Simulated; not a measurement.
# A breaking trace: apex to apex contact, between Cu (111) faces with pyramids, part 6 of 6

Aim: conductance and force as the electrodes are drawn apart.

DFT PBE, plane waves, PAW; relaxation of a junction, electrodes held but for their tips (the session's first sound run).

So far, conductance of the junction (G₀): step 3 (transmission between the leads, displacement -1 Å) 1.01; step 5 (displacement -0.7 Å) 1.00; step 7 (displacement -0.4 Å) 1.00; step 9 (displacement -0.1 Å) 0.986; step 11 (displacement 0.3 Å) 0.920.

## 14. The open system, displacement 0.7 Å

This step: DFT PBE, plane waves, PAW; transmission of a junction between electrodes.

The transmission is computed for this geometry in the same way.

The input, input.yaml:

```yaml
crystal:
  lattice:
    - [7.7003928471, 0.0, 0.0]
    - [3.8501964236, 6.6687358247, 0.0]
    - [0.0, 0.0, 21.5787417418]
  atoms:
    - { symbol: Cu, position: [0.722222222, 0.722222222, 1.0e-10] }
    - { symbol: Cu, position: [0.722222222, 0.055555556, 1.0e-10] }
    - { symbol: Cu, position: [0.722222222, 0.388888889, 1.0e-10] }
    - { symbol: Cu, position: [0.055555556, 0.722222222, 1.0e-10] }
    - { symbol: Cu, position: [0.0555555557, 0.0555555557, 1.0e-10] }
    - { symbol: Cu, position: [0.0555555557, 0.3888888887, 1.0e-10] }
    - { symbol: Cu, position: [0.388888889, 0.722222222, 1.0e-10] }
    - { symbol: Cu, position: [0.3888888887, 0.0555555557, 1.0e-10] }
    - { symbol: Cu, position: [0.388888889, 0.388888889, 1.0e-10] }
    - { symbol: Cu, position: [0.8333333333, 0.8333333333, 0.0971225061] }
    - { symbol: Cu, position: [0.833333333, 0.166666667, 0.0971225061] }
    - { symbol: Cu, position: [0.833333333, 0.5, 0.0971225061] }
    - { symbol: Cu, position: [0.166666667, 0.833333333, 0.0971225061] }
    - { symbol: Cu, position: [0.1666666667, 0.1666666667, 0.0971225061] }
    - { symbol: Cu, position: [0.166666667, 0.5, 0.0971225061] }
    - { symbol: Cu, position: [0.5, 0.833333333, 0.0971225061] }
    - { symbol: Cu, position: [0.5, 0.166666667, 0.0971225061] }
    - { symbol: Cu, position: [0.5, 0.5, 0.0971225061] }
    - { symbol: Cu, position: [0.9444444443, 0.9444444443, 0.1942450121] }
    - { symbol: Cu, position: [0.944444444, 0.277777778, 0.1942450121] }
    - { symbol: Cu, position: [0.9444444443, 0.6111111113, 0.1942450121] }
    - { symbol: Cu, position: [0.277777778, 0.944444444, 0.1942450121] }
    - { symbol: Cu, position: [0.277777778, 0.277777778, 0.1942450121] }
    - { symbol: Cu, position: [0.277777778, 0.611111111, 0.1942450121] }
    - { symbol: Cu, position: [0.6111111113, 0.9444444443, 0.1942450121] }
    - { symbol: Cu, position: [0.611111111, 0.277777778, 0.1942450121] }
    - { symbol: Cu, position: [0.611111111, 0.611111111, 0.1942450121] }
    - { symbol: Cu, position: [0.3934111597, 0.3934111597, 0.2877047239] }
    - { symbol: Cu, position: [0.7131776805, 0.3934111597, 0.2877047239] }
    - { symbol: Cu, position: [0.3934111597, 0.7131776805, 0.2877047239] }
    - { symbol: Cu, position: [0.5, 0.5, 0.3840353331] }
    - { symbol: Cu, position: [0.5, 0.5, 0.5188421611] }
    - { symbol: Cu, position: [0.6065888403, 0.6065888403, 0.6151727702] }
    - { symbol: Cu, position: [0.2868223195, 0.6065888403, 0.6151727702] }
    - { symbol: Cu, position: [0.6065888403, 0.2868223195, 0.6151727702] }
    - { symbol: Cu, position: [0.388888889, 0.388888889, 0.7086324821] }
    - { symbol: Cu, position: [0.388888889, 0.722222222, 0.7086324821] }
    - { symbol: Cu, position: [0.3888888887, 0.0555555557, 0.7086324821] }
    - { symbol: Cu, position: [0.722222222, 0.388888889, 0.7086324821] }
    - { symbol: Cu, position: [0.722222222, 0.722222222, 0.7086324821] }
    - { symbol: Cu, position: [0.722222222, 0.055555556, 0.7086324821] }
    - { symbol: Cu, position: [0.0555555557, 0.3888888887, 0.7086324821] }
    - { symbol: Cu, position: [0.055555556, 0.722222222, 0.7086324821] }
    - { symbol: Cu, position: [0.0555555557, 0.0555555557, 0.7086324821] }
    - { symbol: Cu, position: [0.5, 0.5, 0.8057549881] }
    - { symbol: Cu, position: [0.5, 0.833333333, 0.8057549881] }
    - { symbol: Cu, position: [0.5, 0.166666667, 0.8057549881] }
    - { symbol: Cu, position: [0.833333333, 0.5, 0.8057549881] }
    - { symbol: Cu, position: [0.8333333333, 0.8333333333, 0.8057549881] }
    - { symbol: Cu, position: [0.833333333, 0.166666667, 0.8057549881] }
    - { symbol: Cu, position: [0.166666667, 0.5, 0.8057549881] }
    - { symbol: Cu, position: [0.166666667, 0.833333333, 0.8057549881] }
    - { symbol: Cu, position: [0.1666666667, 0.1666666667, 0.8057549881] }
    - { symbol: Cu, position: [0.611111111, 0.611111111, 0.9028774941] }
    - { symbol: Cu, position: [0.6111111113, 0.9444444443, 0.9028774941] }
    - { symbol: Cu, position: [0.611111111, 0.277777778, 0.9028774941] }
    - { symbol: Cu, position: [0.9444444443, 0.6111111113, 0.9028774941] }
    - { symbol: Cu, position: [0.9444444443, 0.9444444443, 0.9028774941] }
    - { symbol: Cu, position: [0.944444444, 0.277777778, 0.9028774941] }
    - { symbol: Cu, position: [0.277777778, 0.611111111, 0.9028774941] }
    - { symbol: Cu, position: [0.277777778, 0.944444444, 0.9028774941] }
    - { symbol: Cu, position: [0.277777778, 0.277777778, 0.9028774941] }
kpoints:
  mp_grid: { grid: [4, 4, 1] }
scf:
  occupations: { method: fermi_dirac, width: 0.1 }
hamiltonian:
  xc: pbe
output:
  transmission:
    leads: [[53, 0]]
    e_range: [-0.28, 0.28]
    de: 0.035
    kmesh: [4, 4]
  write_potential: true
  write_density: true
  volumetric_format: npy
```

Command:

```console
$ dft run input.yaml --threads 8 --pin off --max-ram 20480MiB --backend cpu --events-out ev --progress --plain --runs-dir out
```

Numbers of over 12 decimals in the logs are rounded to 6 here.

The log of the run:

```text
[...]
Crystal: 62 atoms, lattice volume = 1108.109 Å³
Basis set: ecut = 420 eV, 21643 PW (Γ)
Bands: 707, of which v1, the nominal top of the filled ones, is band 589 counted from 1 (588 counted from 0)
Symmetry: 12 space group operations
[...]
k-points: 4 of 16
[...]
--- Transmission ---
  basis      : 451 plane waves across, 27 finite elements along
  points     : 4, standing for a mesh of 4 x 4
[...]
filled         : 22.2 meV over the level at which it is neutral
    channels       : 6.937500e0 a spin
[...]
junction   : crystal 0 to crystal 0, -0.35 to 19.13 Å
    transmission   : 6.804905e-1 a spin
[...]
resistance     : 7.4375e-3 Ω µm² beyond half of each lead's own
[key lines of the parts left out:]
SCF converged after 11 iterations
Free energy (F): -410747.526374 eV
Fermi energy:    9.563881 eV
```

It took 10 min on 8 threads of Intel Xeon at 2.70GHz, shared host; peak memory 12 GiB; 65 min of CPU time.

The conductance is 0.794 G₀. The conductance is 0.86 times that of the last run that gave one. The lead's Hamiltonian steps by 28.6 meV, which the program calls too much for a lead. The largest term of the program's error estimate is 18 %, from the steps of its leads' Hamiltonians or their offsets.

## 15. Side by side

Times are for 8 threads of Intel Xeon at 2.70GHz, shared host. The runs compared:

| no. | displacement (Å) | conductance at 300 K (G₀) | time | memory (GiB) |
| --- | --- | --- | --- | --- |
| 1 | -1 | 1.010 | 10 min | 11 |
| 2 | -0.7 | 1.004 | 9.1 min | 11 |
| 3 | -0.4 | 1.005 | 9.8 min | 11 |
| 4 | -0.1 | 0.9859 | 9.5 min | 11 |
| 5 | 0.3 | 0.9205 | 9.7 min | 12 |
| 6 | 0.7 | 0.7942 | 10 min | 12 |

The runs together. The transmission by energy, zero at the Fermi level:

| energy (eV) | -1 | -0.7 | -0.4 | -0.1 | 0.3 | 0.7 |
| --- | --- | --- | --- | --- | --- | --- |
| -0.280 | 1.07 | 1.03 | 1.00 | 0.974 | 0.946 | 0.898 |
| -0.245 | 1.06 | 1.02 | 0.986 | 0.958 | 0.935 | 0.903 |
| -0.210 | 1.05 | 1.00 | 0.965 | 0.936 | 0.917 | 0.894 |
| -0.175 | 1.02 | 0.970 | 0.928 | 0.899 | 0.884 | 0.876 |
| -0.140 | 0.953 | 0.892 | 0.844 | 0.813 | 0.795 | 0.798 |
| -0.105 | 0.835 | 0.789 | 0.761 | 0.757 | 0.796 | 0.893 |
| -0.070 | 0.875 | 0.845 | 0.851 | 0.894 | 0.966 | 0.905 |
| -0.035 | 0.940 | 0.935 | 0.967 | 1.00 | 0.972 | 0.825 |
| 0.000 | 1.01 | 1.02 | 1.03 | 1.02 | 0.948 | 0.680 |
| 0.035 | 1.08 | 1.08 | 1.05 | 1.01 | 0.889 | 0.758 |
| 0.070 | 1.13 | 1.11 | 1.05 | 0.973 | 0.868 | 0.751 |
| 0.105 | 1.17 | 1.11 | 1.04 | 0.955 | 0.854 | 0.745 |
| 0.140 | 1.20 | 1.12 | 1.03 | 0.943 | 0.847 | 0.745 |
| 0.175 | 1.21 | 1.12 | 1.02 | 0.936 | 0.843 | 0.746 |
| 0.210 | 1.23 | 1.12 | 1.02 | 0.932 | 0.842 | 0.748 |
| 0.245 | 1.24 | 1.12 | 1.02 | 0.930 | 0.843 | 0.752 |
| 0.280 | 1.25 | 1.12 | 1.02 | 0.933 | 0.850 | 0.742 |

## 16. Outcome

```
conductance at -1.0 Å                                           : 1.01 G₀
conductance at -0.7 Å                                           : 1.00 G₀
conductance at -0.4 Å                                           : 1.00 G₀
conductance at -0.1 Å                                           : 0.986 G₀
conductance at 0.3 Å                                            : 0.920 G₀
conductance at 0.7 Å                                            : 0.794 G₀
largest mean force between two steps, from the relaxed energies : 1.15 nN
```

What this shows: Along the trace the conductance goes from 1.01 G₀ to 0.794 G₀. The mean force, from the relaxations' energies at zero smearing, peaks at 1.15 nN between 0.3 and 0.7 Å, and it has not fallen to half of that by the last step, so the contact still bears load. Only 8 atoms are free, and every relaxation keeps 12 symmetry operations or more, which bars some slips and sideways moves. On the relaxations' thin mesh such forces are good to some tenths of a nN. Each step is relaxed from the one before without thermal motion; a real trace also samples thermal rearrangements. Transport is coherent and elastic here: the atoms are frozen, so scattering by vibrations plays no part. The free region is short: held atoms still bear up to 0.5 eV/Å after a relaxation. In 6 runs the program finds the step of the lead's Hamiltonian too large, so longer leads may change the transmission. One term of the program's error estimate for a conductance, of a junction or of the perfect wire, reaches 37 % in this session.

[Logs are printed without paths, hosts, clocks, repeated set-up lines and the standing remarks that a program may print on its own settings, such as how far it seeks lower states.]

[Hosts, paths, dates, database ids (printed as entryN), source tags and the programs' standing remarks are cut or masked in the printed files.]
